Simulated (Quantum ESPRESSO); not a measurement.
# 2H-WSSe, 1 layer, stepped through the field along the normal, part 2 of 4

Wanted: a table for 2H-WSSe, 1 layer against the field along the normal, and what can be fitted to it.

Quantum ESPRESSO 7.5; plane-wave DFT, PBE, GBRV ultrasoft pseudopotentials.

So far. Step 2 (Variable-cell relaxation of the reference):  The last row is no step: it is a fresh SCF in the final cell with a new plane-wave basis, +1 meV from the row before.

### Step 3. SCF with pw.x, 0 V/Å

The self-consistent run of this member.

Level of this step: plane-wave DFT, PBE, GBRV ultrasoft pseudopotentials (Quantum ESPRESSO 7.5).

File m0.scf.in:

```
&control
  prefix = 'm0.scf'
  outdir = './out'
  pseudo_dir = './pseudo'
  calculation = 'scf'
  tprnfor = .true.
  tefield = .true.
  dipfield = .true.
/
&system
  ibrav = 0
  nat = 3
  ntyp = 3
  ecutwfc = 40
  ecutrho = 200
  occupations = 'smearing'
  smearing = 'fd'
  degauss = 0.002
  edir = 3
  emaxpos = 0.97
  eopreg = 0.04
  eamp = 0.0
  nbnd = 19
/
&electrons
  conv_thr = 1e-09
  mixing_beta = 0.4
  electron_maxstep = 120
  mixing_mode = 'plain'
/
ATOMIC_SPECIES
  Se  78.9710  se_pbe_v1.uspp.F.UPF
  W   183.8400  w_pbe_v1.2.uspp.F.UPF
  S   32.0600  s_pbe_v1.4.uspp.F.UPF
CELL_PARAMETERS angstrom
  3.22149388300000 0.00000000000000 0.00000000000000
  -1.61074694200000 2.78989554100000 0.00000000000000
  0.00000000000000 0.00000000000000 20.60481280800000
ATOMIC_POSITIONS crystal
  Se  0.333333333300 0.666666666700 0.421149789900
  W   0.000000000000 0.000000000000 0.504593355700
  S   0.333333333300 0.666666666700 0.579513564600
K_POINTS automatic
  12 12 1 0 0 0
```

Started as:

```bash
$ OMP_NUM_THREADS=1 mpirun -n 4 pw.x -nk 4 -in m0.scf.in > m0.scf.out
```

The program printed:

```text
[banner, memory and clock lines left out]
Program PWSCF v.7.5 starts
[citation notice left out]

[...]
bravais-lattice index     =            0
     lattice parameter (alat)  =       6.0877  a.u.
     unit-cell volume          =    1249.7137 (a.u.)^3
     number of atoms/cell      =            3
     number of atomic types    =            3
     number of electrons       =        26.00
     number of Kohn-Sham states=           19
     kinetic-energy cutoff     =      40.0000  Ry
     charge density cutoff     =     200.0000  Ry
     scf convergence threshold =      1.0E-09
     mixing beta               =       0.4000
     number of iterations used =            8  plain     mixing
     Exchange-correlation=  SLA  PW   PBX  PBC
                           (   1   4   3   4   0   0   0)

[...]
PseudoPot. # 1 for Se read from file:
     ./pseudo/se_pbe_v1.uspp.F.UPF
     Pseudo is Ultrasoft + core correction, Zval =  6.0
     Generated by new atomic code, or converted to UPF format
     Using radial grid of  877 points,  6 beta functions with:
                l(1) =   0
                l(2) =   0
                l(3) =   1
                l(4) =   1
                l(5) =   2
                l(6) =   2
     Q(r) pseudized with  8 coefficients,  rinner =    1.300   1.300   1.300
                                                       1.300   1.300

     PseudoPot. # 2 for W  read from file:
     ./pseudo/w_pbe_v1.2.uspp.F.UPF
     Pseudo is Ultrasoft + core correction, Zval = 14.0
     Generated by new atomic code, or converted to UPF format
     Using radial grid of  923 points,  8 beta functions with:
                l(1) =   0
                l(2) =   0
                l(3) =   0
                l(4) =   1
                l(5) =   1
                l(6) =   2
                l(7) =   2
                l(8) =   3
     Q(r) pseudized with  6 coefficients,  rinner =    1.350   1.350   1.350
                                                       1.350   1.350   1.350
                                                       1.350

     PseudoPot. # 3 for S  read from file:
     ./pseudo/s_pbe_v1.4.uspp.F.UPF
     Pseudo is Ultrasoft + core correction, Zval =  6.0
     Generated by new atomic code, or converted to UPF format
     Using radial grid of  907 points,  6 beta functions with:
                l(1) =   0
                l(2) =   0
                l(3) =   1
                l(4) =   1
                l(5) =   2
                l(6) =   2
     Q(r) pseudized with  8 coefficients,  rinner =    1.300   1.300   1.300
                                                       1.300   1.300

     atomic species   valence    mass     pseudopotential
     Se                6.00    78.97100     Se( 1.00)
     W                14.00   183.84000     W ( 1.00)
     S                 6.00    32.06000     S ( 1.00)

     No symmetry found

[...]
number of k points=    74  Fermi-Dirac smearing, width (Ry)=  0.0020
[...]
Dense  grid:    59797 G-vectors     FFT dimensions: (  27,  27, 180)

     Smooth grid:    42769 G-vectors     FFT dimensions: (  25,  25, 160)

     Initial potential from superposition of free atoms

     starting charge      25.8996, renormalised to      26.0000

     negative rho (up, down):  6.558E-02 0.000E+00

     Adding external electric field

     Computed dipole along edir(3) :
        Dipole                0.0076 Ry au,          0.0193 Debye
        Dipole field          0.0001 Ry au,

        Potential amp.       -0.0057 Ry
        Total length         37.3800 bohr

     Starting wfcs are   21 randomized atomic wfcs

     per-process dynamical memory:    76.8 Mb

     Self-consistent Calculation

     iteration #  1     ecut=    40.00 Ry     beta= 0.40
     Davidson diagonalization with overlap
     ethr =  1.00E-02,  avg # of iterations =  4.6

     Threshold (ethr) on eigenvalues was too large:
     Diagonalizing with lowered threshold

     Davidson diagonalization with overlap
     ethr =  3.92E-04,  avg # of iterations =  1.9

     negative rho (up, down):  6.646E-02 0.000E+00

     Adding external electric field

     Computed dipole along edir(3) :
        Dipole               -0.3170 Ry au,         -0.8057 Debye
        Dipole field         -0.0032 Ry au,

        Potential amp.        0.2383 Ry
        Total length         37.3800 bohr

     total energy              =    -226.96271895 Ry
     estimated scf accuracy    <       0.11406978 Ry

     iteration #  2     ecut=    40.00 Ry     beta= 0.40
[...]
negative rho (up, down):  6.671E-02 0.000E+00

[...]
Dipole                0.0221 Ry au,          0.0562 Debye
[...]
total energy              =    -226.94102244 Ry
     estimated scf accuracy    <       0.33819496 Ry

     iteration #  3     ecut=    40.00 Ry     beta= 0.40
[...]
negative rho (up, down):  6.763E-02 0.000E+00

[...]
Dipole               -0.0658 Ry au,         -0.1673 Debye
[...]
total energy              =    -226.98282370 Ry
     estimated scf accuracy    <       0.04924548 Ry

     iteration #  4     ecut=    40.00 Ry     beta= 0.40
[...]
negative rho (up, down):  6.826E-02 0.000E+00

[...]
Dipole               -0.0737 Ry au,         -0.1872 Debye
[...]
total energy              =    -226.98655190 Ry
     estimated scf accuracy    <       0.00139242 Ry

     iteration #  5     ecut=    40.00 Ry     beta= 0.40
[...]
c_bands:  1 eigenvalues not converged
[...]
negative rho (up, down):  6.850E-02 0.000E+00

[...]
Dipole               -0.0720 Ry au,         -0.1830 Debye
[...]
total energy              =    -226.98664452 Ry
     estimated scf accuracy    <       0.00151365 Ry

     iteration #  6     ecut=    40.00 Ry     beta= 0.40
[...]
negative rho (up, down):  6.854E-02 0.000E+00

[...]
Dipole               -0.0682 Ry au,         -0.1733 Debye
[...]
total energy              =    -226.98679177 Ry
     estimated scf accuracy    <       0.00006877 Ry

     iteration #  7     ecut=    40.00 Ry     beta= 0.40
[...]
negative rho (up, down):  6.853E-02 0.000E+00

[...]
Dipole               -0.0695 Ry au,         -0.1767 Debye
[...]
total energy              =    -226.98682257 Ry
     estimated scf accuracy    <       0.00001564 Ry

     iteration #  8     ecut=    40.00 Ry     beta= 0.40
[...]
negative rho (up, down):  6.851E-02 0.000E+00

[...]
Dipole               -0.0693 Ry au,         -0.1761 Debye
[...]
total energy              =    -226.98682505 Ry
     estimated scf accuracy    <       0.00000049 Ry

     iteration #  9     ecut=    40.00 Ry     beta= 0.40
[...]
negative rho (up, down):  6.851E-02 0.000E+00

[...]
Dipole               -0.0692 Ry au,         -0.1760 Debye
[...]
total energy              =    -226.98682526 Ry
     estimated scf accuracy    <       0.00000004 Ry

     iteration # 10     ecut=    40.00 Ry     beta= 0.40
[...]
negative rho (up, down):  6.850E-02 0.000E+00

[...]
Dipole               -0.0692 Ry au,         -0.1760 Debye
[...]
total energy              =    -226.98682528 Ry
     estimated scf accuracy    <          3.5E-09 Ry

     iteration # 11     ecut=    40.00 Ry     beta= 0.40
[...]
negative rho (up, down):  6.850E-02 0.000E+00

[...]
Dipole               -0.0693 Ry au,         -0.1761 Debye
[...]
End of self-consistent calculation

          k = 0.0000 0.0000 0.0000 (  5287 PWs)   bands (ev):

   -74.3731 -38.6221 -38.4620 -38.4620 -15.2075 -13.7077  -6.6573  -3.0095
    -3.0095  -2.6746  -1.5718  -1.5718  -0.5186   2.6092   2.6092   2.8556
     2.8556   3.9279   4.6459

          k = 0.0000 0.0962 0.0000 (  5327 PWs)   bands (ev):

   -74.3722 -38.6188 -38.4823 -38.4669 -15.0965 -13.6570  -6.5202  -3.3570
    -2.9270  -2.8084  -1.7260  -1.6111  -0.5529   2.4048   2.4952   2.6551
     2.8810   4.1357   4.8438

[...]
the Fermi energy is     0.3373 ev

!    total energy              =    -226.98682529 Ry
     estimated scf accuracy    <          1.5E-10 Ry
     smearing contrib. (-TS)   =      -0.00000000 Ry
     internal energy E=F+TS    =    -226.98682529 Ry

     The total energy is F=E-TS. E is the sum of the following terms:
     one-electron contribution =   -1114.09468510 Ry
     hartree contribution      =     557.04891732 Ry
     xc contribution           =     -79.47146907 Ry
     ewald contribution        =     409.53036332 Ry
     electric field correction =       0.00004824 Ry

     convergence has been achieved in  11 iterations

     negative rho (up, down):  6.850E-02 0.000E+00

     Forces acting on atoms (cartesian axes, Ry/au):

     atom    1 type  1   force =    -0.00000007    0.00000001   -0.00468933
     atom    2 type  2   force =     0.00000021   -0.00000006    0.00025697
     atom    3 type  3   force =    -0.00000013    0.00000005    0.00443236

     Total force =     0.006458     Total SCF correction =     0.000059

[...]
```

The job ended after 39 s (4 MPI ranks of Arm Neoverse V2, shared host; peak memory 0.47 GiB).

Numbers from this step:

| Quantity | Value |
| --- | --- |
| free energy | -3088.3131 eV |
| Fermi energy | 0.3373 eV |
| dipole along the normal | -0.03666 e·Å |
| valence top, on the run's zero | -0.3606 eV |
| conduction bottom, on the run's zero | 1.429 eV |
| gap by band count | 1.789 eV |

### Step 4. Electrostatic potential, 0 V/Å

plot_num = 11 writes the bare and Hartree potential, from which vacuum levels or, in a crystal, the mean potential are read.

File m0.pot.in:

```
&inputpp
  prefix = 'm0.scf'
  outdir = './out'
  filplot = 'm0.pot.dat'
  plot_num = 11
/
```

Started as:

```bash
$ OMP_NUM_THREADS=1 mpirun -n 4 pp.x -in m0.pot.in > m0.pot.out
```

The program printed:

```text
[banner, memory and clock lines left out]
Program POST-PROC v.7.5 starts

          URL

     ./out/m0.scf.save/

     IMPORTANT: XC functional enforced from input :
     Exchange-correlation= PBE
                           (   1   4   3   4   0   0   0)
     Any further DFT definition will be discarded
     Please, verify this is what you really want

     negative rho (up, down):  6.850E-02 0.000E+00

     Adding external electric field

     Computed dipole along edir(3) :
        Dipole               -0.0693 Ry au,         -0.1761 Debye
        Dipole field         -0.0007 Ry au,

        Potential amp.        0.0521 Ry
        Total length         37.3800 bohr

     Calling punch_plot, plot_num =  11

     Adding external electric field

     Computed dipole along edir(3) :
        Dipole               -0.0693 Ry au,         -0.1761 Debye
        Dipole field         -0.0007 Ry au,

        Potential amp.        0.0521 Ry
        Total length         37.3800 bohr

     Writing data to file  m0.pot.dat
     Message from routine chdens:
     namelist plot not found or invalid, exiting
```

Wall time 1.1 s (4 MPI ranks); peak memory 0.13 GiB.

This step gave:

* slope of the potential above: 4.47e-5 eV/Å
* upper vacuum line continued to the top atoms, over the valence top: 5.756 eV
* slope of the potential below: -4.38e-5 eV/Å
* lower vacuum line continued to the bottom atoms, over the valence top: 5.018 eV
* vacuum level at the upper face over the valence top of the mesh: 5.757 eV
* vacuum level at the lower face over the valence top of the mesh: 5.019 eV

Electrostatic potential energy of an electron, with the sawtooth; zero at the highest filled level of the SCF mesh. Table of potential energy, planar mean by z:

| z (Å) | potential energy, planar mean (eV) |
| --- | --- |
| 0.0 | 5.20 |
| 0.5 | 5.02 |
| 1.0 | 5.02 |
| 1.5 | 5.02 |
| 2.0 | 5.02 |
| 2.5 | 5.02 |
| 3.0 | 5.02 |
| 3.5 | 5.02 |
| 4.0 | 5.02 |
| 4.5 | 5.02 |
| 5.0 | 5.02 |
| 5.5 | 5.01 |
| 6.0 | 5.00 |
| 6.5 | 4.93 |
| 7.0 | 4.65 |
| 7.5 | 3.34 |
| 8.0 | -2.43 |
| 8.5 | -15.5 |
| 9.0 | -13.2 |
| 9.5 | -5.27 |
| 10.0 | -9.71 |
| 10.5 | -11.6 |
| 11.0 | -7.74 |
| 11.5 | -8.59 |
| 12.0 | -12.7 |
| 12.5 | -2.61 |
| 13.0 | 3.96 |
| 13.5 | 5.39 |
| 14.0 | 5.68 |
| 14.5 | 5.74 |
| 15.0 | 5.75 |
| 15.5 | 5.76 |
| 16.0 | 5.76 |
| 16.5 | 5.76 |
| 17.0 | 5.76 |
| 17.5 | 5.76 |
| 18.0 | 5.76 |
| 18.5 | 5.76 |
| 19.0 | 5.76 |
| 19.5 | 5.76 |
| 20.0 | 5.73 |

[end of part 2 of 4]

[Logs are printed without paths, hosts, clocks, repeated set-up lines and the standing remarks that a program may print on its own settings, such as how far it seeks lower states.]

[Hosts, paths, dates, database ids (printed as entryN), source tags and the programs' standing remarks are cut or masked in the printed files.]

[Maps of the electrostatic potential energy from the unnamed code leave out the sawtooth potential of an applied field or a dipole correction, so their vacuum need not be flat; planar profiles and work functions include it.]
